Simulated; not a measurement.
# Amorphous Si2O: valence band and core levels, part 2 of 7

Wanted: XPS lines and valence band of amorphous Si2O, from a random start taken through short hot and cool dynamics.

DFT, PBEsol, plane-wave PAW, default files, scalar-relativistic.

So far: Set-up; Relaxation.

**3. Dynamics at 3200 K**

A short run with the thermostat set to 3200 K, starting from rest and too brief to equilibrate, lets the random network rearrange; the cutoff and mesh are cut down, since only a plausible structure is wanted. It starts from the last accepted geometry of the run before, which hadn't met its force target.

The input, input.yaml:

```yaml
crystal:
  lattice:
    - [8.1669974226, 0.0, 0.0]
    - [0.0, 8.1669974226, 0.0]
    - [0.0, 0.0, 8.1669974226]
  atoms:
    - { symbol: Si, position: [0.9433369, 0.51077046, 0.85149421] }
    - { symbol: Si, position: [0.18364571, 0.62611174, 0.46807104] }
    - { symbol: Si, position: [0.8612721, 0.1591929, 0.80134763] }
    - { symbol: Si, position: [0.50690233, 0.85509712, 0.33171322] }
    - { symbol: Si, position: [0.34016908, 0.7515123, 0.92839946] }
    - { symbol: Si, position: [0.11938427, 0.70903537, 0.73894415] }
    - { symbol: Si, position: [0.48480351, 0.42783802, 0.43708805] }
    - { symbol: Si, position: [0.9258045, 0.44906271, 0.26529995] }
    - { symbol: Si, position: [0.02131995, 0.26711543, 1.01422292] }
    - { symbol: Si, position: [0.00841656, 0.96209189, 0.63502812] }
    - { symbol: Si, position: [0.77266389, 0.60301941, 0.07587036] }
    - { symbol: Si, position: [0.74691538, -0.12421162, 0.18620111] }
    - { symbol: Si, position: [0.13402404, 0.97234756, 1.01008383] }
    - { symbol: Si, position: [0.73436475, 0.46648282, 0.62123615] }
    - { symbol: Si, position: [0.65393654, 0.9081684, 0.56823417] }
    - { symbol: Si, position: [0.2241677, 0.89900567, 0.36596265] }
    - { symbol: Si, position: [0.48789375, 0.55211429, 0.12928644] }
    - { symbol: Si, position: [0.53016216, 0.16338599, 0.61262037] }
    - { symbol: Si, position: [0.59168416, 0.71909684, 0.77112967] }
    - { symbol: Si, position: [0.75655344, 0.91891446, 0.91115469] }
    - { symbol: O, position: [0.48752776, 0.64304747, 0.32268199] }
    - { symbol: O, position: [0.69577517, 0.271561, 0.7119679] }
    - { symbol: O, position: [0.45984476, 0.37414803, 0.23710293] }
    - { symbol: O, position: [0.32480334, 0.49306174, 0.53866565] }
    - { symbol: O, position: [0.10451907, 0.53563529, 0.30311678] }
    - { symbol: O, position: [0.10800052, -0.05737482, 0.20821557] }
    - { symbol: O, position: [0.8554478, -0.11447218, 0.51597384] }
    - { symbol: O, position: [0.15577781, 0.02402903, 0.5082524] }
    - { symbol: O, position: [-0.03100625, 0.87059682, 0.93495462] }
    - { symbol: O, position: [0.85495925, 0.42852456, 0.45751294] }
kpoints:
  mp_grid: { grid: [1, 1, 1] }
scf:
  occupations: { method: fermi_dirac, width: 0.1 }
  n_extra_bands: 21
hamiltonian:
  xc: pbesol
  pseudopotentials: { kind: paw }
output:
  forces: true
basis:
  ecutwfc: 320
md:
  timestep: 1.5
  n_steps: 150
  ensemble: nvt_langevin
  temperature: 3200
  seed: 0
```

Command:

```bash
dft run input.yaml --threads 3 --pin off --max-ram 8192MiB --backend cpu --events-out ev --progress --plain --runs-dir out
```

Numbers of over 12 decimals in the logs are rounded to 6 here.

Log:

```text
Warning: md: disabling space-group detection — thermal motion breaks the input geometry's symmetry, so no spatial operation reduces the k-mesh or symmetrises the density; time reversal is kept, so that k and −k are solved as one point where they differ and the mesh holds both, and exact exchange and, on two spinor components, a DFT+U term hold to it where the run has them: on two components no moment then forms, and  [...]
[...]
Crystal: 30 atoms, lattice volume = 544.737 Å³
Basis set: ecut = 320 eV, 7075 PW (Γ), exchange–correlation on 96×96×96 points (8 copies of the dense FFT grid, shifted against one another)
Bands: 91, of which v1, the nominal top of the filled ones, is band 70 counted from 1 (69 counted from 0)
Symmetry: 1 space group operations
k-points: 1
[...]
SCF iter   1: F=—  HF=-18036.192229 eV  |F-HF|=—  |Δ(HF+E_count)|=         —  Δρ=1.54e-2  dr2=1.13e0  ethr=1.77e-3  ⟨swp⟩=8.0  Hψ=491  notcnv=0  defer=1
[...]
SCF iter  12: F=-18035.923961 eV  HF=-18035.923961 eV  |F-HF|=1.23e-8  |Δ(HF+E_count)|=   8.18e-8  Δρ=1.30e-6  dr2=1.87e-8  ethr=2.14e-11  ⟨swp⟩=5.0  Hψ=336  notcnv=0
SCF 1 converged in 12 iterations: F = -18035.923961 eV  dr2 = 1.87e-8
[...]
md step     0: t =     0.00 fs  T =     0.0 K  F+E_penalty+E_count = -18035.92396134 eV  E_kin = 0.000000 eV  (12 SCF iters)
[...]
SCF iter   8: F=-18035.921540 eV  HF=-18035.921540 eV  |F-HF|=5.06e-9  |Δ(HF+E_count)|=   1.14e-8  Δρ=8.93e-7  dr2=6.18e-9  ethr=2.14e-11  ⟨swp⟩=4.0  Hψ=306  notcnv=0
SCF 2 converged in 8 iterations: F = -18035.921540 eV  dr2 = 6.18e-9
md step     1: t =     1.50 fs  T =   100.4 K  F+E_penalty+E_count = -18035.92154036 eV  E_kin = 0.389235 eV  (8 SCF iters)
[...]
SCF iter   8: F=-18035.908776 eV  HF=-18035.908776 eV  |F-HF|=2.98e-8  |Δ(HF+E_count)|=   6.02e-8  Δρ=1.75e-6  dr2=2.76e-8  ethr=2.14e-11  ⟨swp⟩=3.0  Hψ=373  notcnv=0
SCF 3 converged in 8 iterations: F = -18035.908776 eV  dr2 = 2.76e-8
md step     2: t =     3.00 fs  T =   214.1 K  F+E_penalty+E_count = -18035.90877572 eV  E_kin = 0.830079 eV  (8 SCF iters)
[... from here on, the SCF cycles and remarks between the steps are left out ...]
md step     3: t =     4.50 fs  T =   295.8 K  F+E_penalty+E_count = -18035.87487460 eV  E_kin = 1.147138 eV  (9 SCF iters)
md step     4: t =     6.00 fs  T =   347.7 K  F+E_penalty+E_count = -18035.81529445 eV  E_kin = 1.348283 eV  (9 SCF iters)
md step     5: t =     7.50 fs  T =   380.4 K  F+E_penalty+E_count = -18035.72896973 eV  E_kin = 1.475230 eV  (7 SCF iters)
md step     6: t =     9.00 fs  T =   470.2 K  F+E_penalty+E_count = -18035.61288492 eV  E_kin = 1.823388 eV  (7 SCF iters)
md step     7: t =    10.50 fs  T =   569.9 K  F+E_penalty+E_count = -18035.49638356 eV  E_kin = 2.210081 eV  (7 SCF iters)
md step     8: t =    12.00 fs  T =   610.8 K  F+E_penalty+E_count = -18035.41178747 eV  E_kin = 2.368417 eV  (7 SCF iters)
md step     9: t =    13.50 fs  T =   646.9 K  F+E_penalty+E_count = -18035.32906645 eV  E_kin = 2.508424 eV  (7 SCF iters)
md step    10: t =    15.00 fs  T =   799.7 K  F+E_penalty+E_count = -18035.22298588 eV  E_kin = 3.101106 eV  (9 SCF iters)
md step    11: t =    16.50 fs  T =   831.3 K  F+E_penalty+E_count = -18035.08612784 eV  E_kin = 3.223472 eV  (7 SCF iters)
md step    12: t =    18.00 fs  T =   828.9 K  F+E_penalty+E_count = -18034.91108373 eV  E_kin = 3.214123 eV  (7 SCF iters)
md step    13: t =    19.50 fs  T =   814.4 K  F+E_penalty+E_count = -18034.70336831 eV  E_kin = 3.157976 eV  (7 SCF iters)
md step    14: t =    21.00 fs  T =   802.3 K  F+E_penalty+E_count = -18034.49298676 eV  E_kin = 3.111027 eV  (7 SCF iters)
md step    15: t =    22.50 fs  T =   919.2 K  F+E_penalty+E_count = -18034.27910796 eV  E_kin = 3.564445 eV  (7 SCF iters)
md step    16: t =    24.00 fs  T =   923.5 K  F+E_penalty+E_count = -18034.04598784 eV  E_kin = 3.581245 eV  (8 SCF iters)
md step    17: t =    25.50 fs  T =  1038.6 K  F+E_penalty+E_count = -18033.79544379 eV  E_kin = 4.027364 eV  (7 SCF iters)
md step    18: t =    27.00 fs  T =  1053.1 K  F+E_penalty+E_count = -18033.54418016 eV  E_kin = 4.083698 eV  (8 SCF iters)
md step    19: t =    28.50 fs  T =   940.6 K  F+E_penalty+E_count = -18033.29110715 eV  E_kin = 3.647525 eV  (7 SCF iters)
md step    20: t =    30.00 fs  T =   885.0 K  F+E_penalty+E_count = -18033.08162201 eV  E_kin = 3.431892 eV  (8 SCF iters)
md step    21: t =    31.50 fs  T =   815.3 K  F+E_penalty+E_count = -18032.98108180 eV  E_kin = 3.161732 eV  (7 SCF iters)
md step    22: t =    33.00 fs  T =   807.0 K  F+E_penalty+E_count = -18032.97577939 eV  E_kin = 3.129396 eV  (6 SCF iters)
md step    23: t =    34.50 fs  T =   811.0 K  F+E_penalty+E_count = -18032.99011302 eV  E_kin = 3.144886 eV  (7 SCF iters)
md step    24: t =    36.00 fs  T =   795.6 K  F+E_penalty+E_count = -18033.00703673 eV  E_kin = 3.085328 eV  (7 SCF iters)
md step    25: t =    37.50 fs  T =   821.2 K  F+E_penalty+E_count = -18033.03224803 eV  E_kin = 3.184602 eV  (7 SCF iters)
md step    26: t =    39.00 fs  T =   822.8 K  F+E_penalty+E_count = -18033.05966727 eV  E_kin = 3.190751 eV  (7 SCF iters)
md step    27: t =    40.50 fs  T =   956.3 K  F+E_penalty+E_count = -18033.06188527 eV  E_kin = 3.708357 eV  (7 SCF iters)
md step    28: t =    42.00 fs  T =  1046.9 K  F+E_penalty+E_count = -18032.98067724 eV  E_kin = 4.059620 eV  (7 SCF iters)
md step    29: t =    43.50 fs  T =  1127.1 K  F+E_penalty+E_count = -18032.81965119 eV  E_kin = 4.370542 eV  (7 SCF iters)
md step    30: t =    45.00 fs  T =  1167.2 K  F+E_penalty+E_count = -18032.62235777 eV  E_kin = 4.526222 eV  (9 SCF iters)
md step    31: t =    46.50 fs  T =  1230.5 K  F+E_penalty+E_count = -18032.42496844 eV  E_kin = 4.771554 eV  (7 SCF iters)
md step    32: t =    48.00 fs  T =  1142.5 K  F+E_penalty+E_count = -18032.24967305 eV  E_kin = 4.430342 eV  (7 SCF iters)
md step    33: t =    49.50 fs  T =  1227.6 K  F+E_penalty+E_count = -18032.16891407 eV  E_kin = 4.760445 eV  (7 SCF iters)
md step    34: t =    51.00 fs  T =  1316.2 K  F+E_penalty+E_count = -18032.15680623 eV  E_kin = 5.104059 eV  (7 SCF iters)
md step    35: t =    52.50 fs  T =  1408.6 K  F+E_penalty+E_count = -18032.11498510 eV  E_kin = 5.462145 eV  (6 SCF iters)
md step    36: t =    54.00 fs  T =  1374.2 K  F+E_penalty+E_count = -18031.97822962 eV  E_kin = 5.329022 eV  (7 SCF iters)
md step    37: t =    55.50 fs  T =  1357.6 K  F+E_penalty+E_count = -18031.74487234 eV  E_kin = 5.264344 eV  (6 SCF iters)
md step    38: t =    57.00 fs  T =  1328.1 K  F+E_penalty+E_count = -18031.47487806 eV  E_kin = 5.150128 eV  (6 SCF iters)
md step    39: t =    58.50 fs  T =  1242.5 K  F+E_penalty+E_count = -18031.24857413 eV  E_kin = 4.818111 eV  (7 SCF iters)
[...]
md step    62: t =    93.00 fs  T =  1898.6 K  F+E_penalty+E_count = -18028.80816658 eV  E_kin = 7.362426 eV  (7 SCF iters)
md step    63: t =    94.50 fs  T =  1801.2 K  F+E_penalty+E_count = -18028.64817694 eV  E_kin = 6.984707 eV  (7 SCF iters)
md step    64: t =    96.00 fs  T =  1922.7 K  F+E_penalty+E_count = -18028.46334658 eV  E_kin = 7.455883 eV  (7 SCF iters)
md step    65: t =    97.50 fs  T =  1841.2 K  F+E_penalty+E_count = -18028.21859643 eV  E_kin = 7.139736 eV  (7 SCF iters)
md step    66: t =    99.00 fs  T =  1717.8 K  F+E_penalty+E_count = -18027.90342289 eV  E_kin = 6.661157 eV  (7 SCF iters)
md step    67: t =   100.50 fs  T =  1754.2 K  F+E_penalty+E_count = -18027.56318633 eV  E_kin = 6.802493 eV  (7 SCF iters)
md step    68: t =   102.00 fs  T =  1766.7 K  F+E_penalty+E_count = -18027.27280640 eV  E_kin = 6.851005 eV  (7 SCF iters)
md step    69: t =   103.50 fs  T =  1812.4 K  F+E_penalty+E_count = -18027.08162032 eV  E_kin = 7.028156 eV  (7 SCF iters)
md step    70: t =   105.00 fs  T =  1708.7 K  F+E_penalty+E_count = -18026.95806972 eV  E_kin = 6.625866 eV  (9 SCF iters)
md step    71: t =   106.50 fs  T =  1595.4 K  F+E_penalty+E_count = -18026.89518649 eV  E_kin = 6.186825 eV  (7 SCF iters)
md step    72: t =   108.00 fs  T =  1583.2 K  F+E_penalty+E_count = -18026.92892240 eV  E_kin = 6.139157 eV  (6 SCF iters)
md step    73: t =   109.50 fs  T =  1664.8 K  F+E_penalty+E_count = -18027.04171565 eV  E_kin = 6.455796 eV  (7 SCF iters)
SCF iter   1: F=—  HF=-18027.161142 eV  |F-HF|=—  |Δ(HF+E_count)|=         —  Δρ=6.37e-4  dr2=1.55e-3  ethr=7.48e-6  ⟨swp⟩=5.0  Hψ=293  notcnv=0  defer=2
[...]
SCF iter   7: F=-18027.160007 eV  HF=-18027.160007 eV  |F-HF|=4.78e-9  |Δ(HF+E_count)|=   1.17e-8  Δρ=1.05e-6  dr2=7.72e-9  ethr=2.14e-11  ⟨swp⟩=3.0  Hψ=332  notcnv=0
SCF 75 converged in 7 iterations: F = -18027.160007 eV  dr2 = 7.72e-9
md step    74: t =   111.00 fs  T =  1814.2 K  F+E_penalty+E_count
```

Run time: 2.5 min. Hardware: 3 threads of Intel Xeon at 2.80GHz (Skylake/Cascade Lake), shared host; peak memory 0.46 GiB; 5.8 min of CPU time.

The column dr2 measures how far the density is from self-consistency, as an energy; F and HF (Harris–Foulkes) agree once it is small.

The trajectory, sampled:

| time (fs) | T (K) | potential (meV/atom) |
| --- | --- | --- |
| 0.0 | 0 | 0.0 |
| 15.0 | 800 | 23.4 |
| 30.0 | 885 | 94.7 |
| 45.0 | 1167 | 110.1 |
| 60.0 | 1374 | 161.3 |
| 75.0 | 1548 | 190.8 |
| 90.0 | 1806 | 228.5 |
| 105.0 | 1709 | 298.9 |
| 120.0 | 2220 | 289.8 |
| 135.0 | 2169 | 324.9 |
| 150.0 | 2965 | 277.6 |
| 165.0 | 2259 | 365.3 |
| 180.0 | 2417 | 406.1 |
| 195.0 | 2457 | 426.8 |
| 210.0 | 2549 | 406.4 |
| 225.0 | 2985 | 391.2 |

Mean square displacement at the end: Si 0.45 Å², O 0.82 Å².

Positions (Å) and forces (eV/Å) at 225.0 fs:

```xyz
30
Lattice="8.167 0.000 0.000 0.000 8.167 0.000 0.000 0.000 8.167" Properties=species:S:1:pos:R:3:forces:R:3 pbc="T T T"
Si    8.154    4.750    6.697   -0.062    1.646   -1.298
Si    1.527    5.120    3.529    1.551   -1.950   -0.949
Si    7.556    1.305    5.936   -0.703    3.253    0.028
Si    4.422    7.326    1.895    1.785    0.537    0.349
Si    2.854    6.803    7.477    1.384    0.019   -1.704
Si    1.484    6.406    5.473   -0.851    0.010    0.420
Si    4.162    3.333    2.986    0.866    1.360    0.339
Si    8.436    4.139    0.947    0.262   -0.807    0.655
Si    1.097    2.803    7.060   -0.364   -0.791    0.724
Si    0.351    8.393    4.291    3.674   -0.925   -0.368
Si    6.703    5.651    0.421    1.111   -1.119   -0.370
Si    6.768   -1.180    2.310    0.592    1.957   -1.095
Si    1.389    8.168    8.646   -0.246    0.024    0.858
Si    6.675    3.955    4.387   -0.058    0.365   -0.509
Si    5.210    7.571    4.664    0.477    1.265   -2.772
Si    2.328    7.752    2.463   -1.858    1.080    1.669
Si    4.691    4.509    0.189   -1.398   -0.272    0.380
Si    4.462    1.501    4.284    0.487   -0.128    0.942
Si    5.234    6.337    6.352   -0.512   -1.153    2.530
Si    6.629    8.596    7.768   -1.682   -1.044    0.746
O     3.673    5.931    0.575    0.195    0.160    0.743
O     6.477    2.294    4.795    0.266   -0.153    0.652
O     3.922    3.525    1.392    1.396    0.153   -1.085
O     3.256    4.294    3.911   -2.508    0.813   -0.434
O     1.550    4.568    1.921    0.498    0.785   -0.939
O    -0.151   -0.204    1.691   -0.809   -0.431    2.955
O     6.980   -0.423    3.972   -1.504   -1.895   -1.442
O     1.667    1.020    3.378   -0.721   -2.321    0.783
O     0.055    8.077    7.736    0.152   -0.311   -3.817
O     8.115    4.272    3.493   -1.420   -0.127    2.007
```

From the last frames. Pair distribution g(r) against r; read off at these points:

| r (Å) | Si–Si | Si–O | O–O |
| --- | --- | --- | --- |
| 0.04 | 0 | 0 | 0 |
| 0.25 | 0 | 0 | 0 |
| 0.39 | 0 | 0 | 0 |
| 0.61 | 0 | 0 | 0 |
| 0.82 | 0 | 0 | 0 |
| 1.04 | 0 | 0 | 0 |
| 1.18 | 0 | 0 | 0 |
| 1.39 | 0 | 0 | 0 |
| 1.61 | 0 | 3.37 | 0 |
| 1.82 | 0 | 2.97 | 0 |
| 1.97 | 0 | 1.47 | 0 |
| 2.18 | 0.638 | 0 | 0.958 |
| 2.39 | 2.38 | 0.529 | 1.85 |
| 2.54 | 1.24 | 0.0589 | 1.18 |
| 2.75 | 0.751 | 0.451 | 3.41 |
| 2.97 | 0.862 | 1.25 | 0.517 |
| 3.11 | 1.41 | 0.824 | 0.628 |
| 3.18 | 0.637 | 0.825 | 0.600 |
| 3.32 | 1.37 | 1.20 | 0.137 |
| 3.54 | 1.48 | 1.36 | 0.364 |
| 3.75 | 0.808 | 1.35 | 2.05 |
| 3.89 | 0.900 | 1.07 | 0.500 |
| 3.97 | 1.40 | 1.18 | 1.06 |
| 4.11 | 0.494 | 1.37 | 0.988 |
| 4.32 | 1.32 | 0.832 | 0.892 |
| 4.54 | 1.38 | 0.902 | 0.810 |
| 4.61 | 1.59 | 1.04 | 1.21 |
| 4.68 | 0.969 | 0.917 | 0.485 |
| 4.90 | 1.20 | 0.490 | 0.949 |
| 5.11 | 0.973 | 0.697 | 2.09 |
| 5.32 | 0.936 | 1.07 | 0.428 |
| 5.47 | 0.558 | 1.42 | 1.01 |
| 5.68 | 0.998 | 1.19 | 0.423 |

Beyond half the shortest lattice vector, 4.1 Å, g(r) counts periodic images.

This step gave:

| Property | Result |
| --- | --- |
| free energy | -18024.1869 eV |
| energy at zero smearing | -18024.0379 eV |
| smearing term TS | 0.2980 eV |
| Fermi energy | 4.958 eV |
| gap by band count | 0.1884 eV |
| symmetry operations | 1 |

(Part 2 of 7 ends here.)

[Logs are printed without paths, hosts, clocks, repeated set-up lines and the standing remarks that a program may print on its own settings, such as how far it seeks lower states.]

[Hosts, paths, dates, database ids (printed as entryN), source tags and the programs' standing remarks are cut or masked in the printed files.]

[Maps of the electrostatic potential energy from the program leave out the sawtooth potential of an applied field or a dipole correction, so their vacuum need not be flat; work functions include it.]
